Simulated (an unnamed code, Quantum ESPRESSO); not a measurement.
# Work function of Al(111), 5 layers, one monolayer of Pt on top sites, part 4 of 7

Aim: the work function of each face of Al(111), 5 layers, one monolayer of Pt on top sites, and how it moves with functional, pseudopotentials and boundary condition.

Quantum ESPRESSO 7.5; plane-wave DFT, PBE, GBRV ultrasoft pseudopotentials; geometry and cross-check by the unnamed code with PAW datasets.

So far. Step 8 (SCF with pw.x: open boundaries by the effective …): The upper level is 5.017 eV against 5.017 eV from the periodic run.

### 9. Ground state, with startingpot = atomic

A first try, with the settings that serve most slabs.

Level of this step: plane-wave DFT, revPBE, GBRV ultrasoft pseudopotentials made under PBE (Quantum ESPRESSO 7.5). input_dft overrides the functional of the files.

Input file gbrv-revpbe.try.in:

```
&control
  prefix = 'gbrv-revpbe'
  outdir = './out'
  pseudo_dir = './pseudo'
  calculation = 'scf'
  tprnfor = .true.
/
&system
  ibrav = 0
  nat = 6
  ntyp = 2
  ecutwfc = 40
  ecutrho = 200
  input_dft = 'revpbe'
  occupations = 'smearing'
  smearing = 'mv'
  degauss = 0.02
  assume_isolated = 'esm'
  esm_bc = 'bc1'
/
&electrons
  conv_thr = 1e-07
  mixing_beta = 0.4
  electron_maxstep = 120
  mixing_mode = 'local-TF'
/
ATOMIC_SPECIES
  Al  26.9815  al_pbe_v1.uspp.F.UPF
  Pt  195.0840  pt_pbe_v1.4.uspp.F.UPF
CELL_PARAMETERS angstrom
  2.86378246382125 0.00000000000000 0.00000000000000
  1.43189123191063 2.48010836458159 0.00000000000000
  0.00000000000000 0.00000000000000 28.35307436090000
ATOMIC_POSITIONS crystal
  Al  0.666666666667 0.666666666667 -0.205867751378
  Al  0.000000000000 0.000000000000 -0.123398084778
  Al  0.333333333333 0.333333333333 -0.040928418078
  Al  0.666666666667 0.666666666667 0.041195424513
  Al  0.000000000000 -0.000000000000 0.122240007002
  Pt  0.000000000000 -0.000000000000 0.205867751378
K_POINTS automatic
  12 12 1 0 0 0
```

Command:

```
> OMP_NUM_THREADS=1 mpirun -n 4 pw.x -nk 4 -in gbrv-revpbe.try.in > gbrv-revpbe.try.out
```

What it wrote:

```text
[banner, memory and clock lines left out]
Program PWSCF v.7.5 starts

          URL

     IMPORTANT: XC functional enforced from input :
     Exchange-correlation= REVPBE
                           (   1   4   4   4   0   0   0)
     Any further DFT definition will be discarded
     Please, verify this is what you really want

     Message from routine setup:
     using ibrav=0 with symmetry is DISCOURAGED, use correct ibrav instead

     G-vector sticks info

     bravais-lattice index     =            0
     lattice parameter (alat)  =       5.4118  a.u.
     unit-cell volume          =    1358.9624 (a.u.)^3
     number of atoms/cell      =            6
     number of atomic types    =            2
     number of electrons       =        31.00
     number of Kohn-Sham states=           20
     kinetic-energy cutoff     =      40.0000  Ry
     charge density cutoff     =     200.0000  Ry
     scf convergence threshold =      1.0E-07
     mixing beta               =       0.4000
     number of iterations used =            8  local-TF  mixing
     Exchange-correlation= REVPBE
                           (   1   4   4   4   0   0   0)

     Effective Screening Medium Method
     Boundary Conditions: Vacuum-Slab-Vacuum
     total charge in unit cell        =   0.0000
     grid points for fit at edges     =        4

     celldm(1)=   5.411765  celldm(2)=   0.000000  celldm(3)=   0.000000
     celldm(4)=   0.000000  celldm(5)=   0.000000  celldm(6)=   0.000000

     crystal axes: (cart. coord. in units of alat)
               a(1) = (   1.000000   0.000000   0.000000 )
               a(2) = (   0.500000   0.866025   0.000000 )
               a(3) = (   0.000000   0.000000   9.900568 )

     reciprocal axes: (cart. coord. in units 2 pi/alat)
               b(1) = (  1.000000 -0.577350  0.000000 )
               b(2) = (  0.000000  1.154701  0.000000 )
               b(3) = (  0.000000  0.000000  0.101004 )

     PseudoPot. # 1 for Al read from file:
     ./pseudo/al_pbe_v1.uspp.F.UPF
     Pseudo is Ultrasoft + core correction, Zval =  3.0
     Generated by new atomic code, or converted to UPF format
     Using radial grid of  893 points,  3 beta functions with:
                l(1) =   0
                l(2) =   1
                l(3) =   2
     Q(r) pseudized with  8 coefficients,  rinner =    0.900   0.900   0.900
                                                       0.900   0.900

     PseudoPot. # 2 for Pt read from file:
     ./pseudo/pt_pbe_v1.4.uspp.F.UPF
     Pseudo is Ultrasoft + core correction, Zval = 16.0
     Generated by new atomic code, or converted to UPF format
     Using radial grid of  985 points,  6 beta functions with:
                l(1) =   0
                l(2) =   0
                l(3) =   1
                l(4) =   1
                l(5) =   2
                l(6) =   2
[...]
Davidson diagonalization with overlap
     ethr =  1.19E-05,  avg # of iterations =  7.2

     negative rho (up, down):  1.926E-01 0.000E+00

     total energy              =    -244.32968928 Ry
     estimated scf accuracy    <       0.01621881 Ry

     iteration #114     ecut=    40.00 Ry     beta= 0.40
     Davidson diagonalization with overlap
     c_bands:  2 eigenvalues not converged
     c_bands:  2 eigenvalues not converged
     c_bands:  2 eigenvalues not converged
     ethr =  1.19E-05,  avg # of iterations =  8.8

     negative rho (up, down):  1.898E-01 0.000E+00

     total energy              =    -244.31801170 Ry
     estimated scf accuracy    <       0.00897733 Ry

     iteration #115     ecut=    40.00 Ry     beta= 0.40
     Davidson diagonalization with overlap
     ethr =  1.19E-05,  avg # of iterations =  7.9

     negative rho (up, down):  1.887E-01 0.000E+00

     total energy              =    -244.31229533 Ry
     estimated scf accuracy    <       0.03669801 Ry

     iteration #116     ecut=    40.00 Ry     beta= 0.40
     Davidson diagonalization with overlap
     ethr =  1.19E-05,  avg # of iterations =  1.4

     negative rho (up, down):  1.865E-01 0.000E+00

     total energy              =    -244.31511505 Ry
     estimated scf accuracy    <       0.03170609 Ry

     iteration #117     ecut=    40.00 Ry     beta= 0.40
     Davidson diagonalization with overlap
     ethr =  1.19E-05,  avg # of iterations =  5.4

     negative rho (up, down):  1.889E-01 0.000E+00

     total energy              =    -244.32522195 Ry
     estimated scf accuracy    <       0.01490141 Ry

     iteration #118     ecut=    40.00 Ry     beta= 0.40
     Davidson diagonalization with overlap
     c_bands:  2 eigenvalues not converged
     c_bands:  2 eigenvalues not converged
     c_bands:  3 eigenvalues not converged
     c_bands:  1 eigenvalues not converged
     ethr =  1.19E-05,  avg # of iterations =  8.3

     negative rho (up, down):  1.877E-01 0.000E+00

     total energy              =    -244.32403613 Ry
     estimated scf accuracy    <       0.00864303 Ry

     iteration #119     ecut=    40.00 Ry     beta= 0.40
     Davidson diagonalization with overlap
     c_bands:  1 eigenvalues not converged
     c_bands:  1 eigenvalues not converged
     ethr =  1.19E-05,  avg # of iterations =  4.6

     negative rho (up, down):  1.817E-01 0.000E+00

     total energy              =    -244.31726774 Ry
     estimated scf accuracy    <       0.00723962 Ry

     iteration #120     ecut=    40.00 Ry     beta= 0.40
     Davidson diagonalization with overlap
     c_bands:  1 eigenvalues not converged
     ethr =  1.19E-05,  avg # of iterations =  5.7

     negative rho (up, down):  1.802E-01 0.000E+00

     total energy              =    -244.30962559 Ry
     estimated scf accuracy    <       0.00099354 Ry

     End of self-consistent calculation

     convergence NOT achieved after 120 iterations: stopping

     XML data file, charge density

Note: The following floating-point exceptions are signalling: IEEE_DIVIDE_BY_ZERO IEEE_UNDERFLOW_FLAG
Note: The following floating-point exceptions are signalling: IEEE_DIVIDE_BY_ZERO IEEE_UNDERFLOW_FLAG
Note: The following floating-point exceptions are signalling: IEEE_DIVIDE_BY_ZERO IEEE_UNDERFLOW_FLAG
Note: The following floating-point exceptions are signalling: IEEE_DIVIDE_BY_ZERO IEEE_UNDERFLOW_FLAG
```

The run ended without convergence. The estimated SCF accuracy went from 417 Ry in the first cycle kept to 0.000994 Ry at best and 0.000994 Ry in the last.

From atomic densities this run did not converge under open boundaries; a start from the density of a periodic run is one way round.

### 10. Ground state

A plain periodic run, loosely converged, makes a sound starting density. Its levels are not used.

gbrv-revpbe.pre.in, as its differences from the input of step 9:

```diff
@@ -1,3 +1,3 @@
 &control
-  prefix = 'gbrv-revpbe'
+  prefix = 'gbrv-revpbe.pre'
   outdir = './out'
@@ -17,7 +17,5 @@
   degauss = 0.02
-  assume_isolated = 'esm'
-  esm_bc = 'bc1'
 /
 &electrons
-  conv_thr = 1e-07
+  conv_thr = 1e-05
   mixing_beta = 0.4
```

Command:

```
> OMP_NUM_THREADS=1 mpirun -n 4 pw.x -nk 4 -in gbrv-revpbe.pre.in > gbrv-revpbe.pre.out
```

What it wrote:

```text
[banner, memory and clock lines left out]
Program PWSCF v.7.5 starts
[citation notice left out]

[...]
Message from routine setup:
[...]
bravais-lattice index     =            0
     lattice parameter (alat)  =       5.4118  a.u.
     unit-cell volume          =    1358.9624 (a.u.)^3
     number of atoms/cell      =            6
     number of atomic types    =            2
     number of electrons       =        31.00
     number of Kohn-Sham states=           20
     kinetic-energy cutoff     =      40.0000  Ry
     charge density cutoff     =     200.0000  Ry
     scf convergence threshold =      1.0E-05
     mixing beta               =       0.4000
     number of iterations used =            8  local-TF  mixing
     Exchange-correlation= REVPBE
                           (   1   4   4   4   0   0   0)

[...]
PseudoPot. # 1 for Al read from file:
     ./pseudo/al_pbe_v1.uspp.F.UPF
     Pseudo is Ultrasoft + core correction, Zval =  3.0
     Generated by new atomic code, or converted to UPF format
     Using radial grid of  893 points,  3 beta functions with:
                l(1) =   0
                l(2) =   1
                l(3) =   2
     Q(r) pseudized with  8 coefficients,  rinner =    0.900   0.900   0.900
                                                       0.900   0.900

     PseudoPot. # 2 for Pt read from file:
     ./pseudo/pt_pbe_v1.4.uspp.F.UPF
     Pseudo is Ultrasoft + core correction, Zval = 16.0
     Generated by new atomic code, or converted to UPF format
     Using radial grid of  985 points,  6 beta functions with:
                l(1) =   0
                l(2) =   0
                l(3) =   1
                l(4) =   1
                l(5) =   2
                l(6) =   2
     Q(r) pseudized with  8 coefficients,  rinner =    1.300   1.300   1.300
                                                       1.300   1.300

     atomic species   valence    mass     pseudopotential
     Al                3.00    26.98150     Al( 1.00)
     Pt               16.00   195.08400     Pt( 1.00)

      6 Sym. Ops. (no inversion) found

[...]
number of k points=    19  Marzari-Vanderbilt smearing, width (Ry)=  0.0200
[...]
Dense  grid:    64777 G-vectors     FFT dimensions: (  25,  25, 243)

     Smooth grid:    46307 G-vectors     FFT dimensions: (  24,  24, 216)

     Initial potential from superposition of free atoms

     starting charge      30.4877, renormalised to      31.0000

     negative rho (up, down):  1.838E-01 0.000E+00
     Starting wfcs are   32 randomized atomic wfcs

     Self-consistent Calculation

     iteration #  1     ecut=    40.00 Ry     beta= 0.40
     Davidson diagonalization with overlap
     ethr =  1.00E-02,  avg # of iterations =  7.3

     negative rho (up, down):  2.517E-01 0.000E+00

     total energy              =    -245.96814121 Ry
     estimated scf accuracy    <     255.49336172 Ry

     iteration #  2     ecut=    40.00 Ry     beta= 0.40
[...]
negative rho (up, down):  3.670E-01 0.000E+00

[...]
total energy              =    -242.05138612 Ry
     estimated scf accuracy    <     119.43678894 Ry

     iteration #  3     ecut=    40.00 Ry     beta= 0.40
[...]
negative rho (up, down):  3.137E-01 0.000E+00

[...]
total energy              =    -244.36802559 Ry
     estimated scf accuracy    <       0.90433690 Ry

     iteration #  4     ecut=    40.00 Ry     beta= 0.40
[...]
negative rho (up, down):  2.587E-01 0.000E+00

[...]
total energy              =    -244.33798455 Ry
     estimated scf accuracy    <       0.48401140 Ry

     iteration #  5     ecut=    40.00 Ry     beta= 0.40
[...]
negative rho (up, down):  2.285E-01 0.000E+00

[...]
total energy              =    -244.32334595 Ry
     estimated scf accuracy    <       0.38781543 Ry

     iteration #  6     ecut=    40.00 Ry     beta= 0.40
[...]
negative rho (up, down):  2.186E-01 0.000E+00

[...]
total energy              =    -244.33601039 Ry
     estimated scf accuracy    <       0.17683944 Ry

[...]
iteration # 16     ecut=    40.00 Ry     beta= 0.40
[...]
negative rho (up, down):  1.741E-01 0.000E+00

[...]
total energy              =    -244.31317486 Ry
     estimated scf accuracy    <       0.00014197 Ry

     iteration # 17     ecut=    40.00 Ry     beta= 0.40
[...]
negative rho (up, down):  1.739E-01 0.000E+00

[...]
total energy              =    -244.31316632 Ry
     estimated scf accuracy    <       0.00005227 Ry

     iteration # 18     ecut=    40.00 Ry     beta= 0.40
[...]
negative rho (up, down):  1.737E-01 0.000E+00

[...]
total energy              =    -244.31316641 Ry
     estimated scf accuracy    <       0.00001713 Ry

     iteration # 19     ecut=    40.00 Ry     beta= 0.40
[...]
negative rho (up, down):  1.735E-01 0.000E+00

[...]
End of self-consistent calculation

          k = 0.0000 0.0000 0.0000 (  5891 PWs)   bands (ev):

   -49.5610 -49.4907 -49.4907  -8.2456  -7.6202  -6.5853  -5.2621  -3.9997
    -2.8297  -1.3920  -0.0205  -0.0205   0.4768   1.6721   1.6721   2.1114
     4.0131   5.8078   6.3237   7.1148

          k = 0.0000 0.0962 0.0000 (  5911 PWs)   bands (ev):

   -49.5590 -49.5074 -49.4949  -8.0787  -7.4539  -6.4192  -5.0893  -3.7976
    -2.6620  -1.2645  -0.1288   0.1373   0.5527   1.2957   1.6316   2.4780
     4.2476   5.9738   6.4842   7.2857

[...]
the Fermi energy is     2.6394 ev

!    total energy              =    -244.31318165 Ry
     estimated scf accuracy    <       0.00000294 Ry
     smearing contrib. (-TS)   =      -0.00011305 Ry
     internal energy E=F+TS    =    -244.31306860 Ry

     The total energy is F=E-TS. E is the sum of the following terms:
     one-electron contribution =   -1307.88369869 Ry
     hartree contribution      =     661.70163681 Ry
     xc contribution           =     -78.29295511 Ry
     ewald contribution        =     480.16194839 Ry

     convergence has been achieved in  19 iterations

     negative rho (up, down):  1.735E-01 0.000E+00

     Forces acting on atoms (cartesian axes, Ry/au):

     atom    1 type  1   force =    -0.00000000   -0.00000000   -0.00216578
     atom    2 type  1   force =     0.00000000    0.00000000    0.00338574
     atom    3 type  1   force =     0.00000000    0.00000000   -0.00258738
     atom    4 type  1   force =    -0.00000000   -0.00000000   -0.00040466
     atom    5 type  1   force =    -0.00000000   -0.00000000   -0.00284040
     atom    6 type  2   force =    -0.00000000   -0.00000000    0.00461248

     Total force =     0.007236     Total SCF correction =     0.011211
     SCF correction compared to forces is large: reduce conv_thr to get better values

[...]
```

Numbers from this step:

| Quantity | Value |
| --- | --- |
| free energy | -3324.0502 eV |
| Fermi energy | 2.639 eV |

(Continued in part 5 of 7.)

[Logs are printed without paths, hosts, clocks, repeated set-up lines and the standing remarks that a program may print on its own settings, such as how far it seeks lower states.]

[Hosts, paths, dates, database ids (printed as entryN), source tags and the programs' standing remarks are cut or masked in the printed files.]

[Maps of the electrostatic potential energy from the unnamed code leave out the sawtooth potential of an applied field or a dipole correction, so their vacuum need not be flat; planar profiles and work functions include it.]
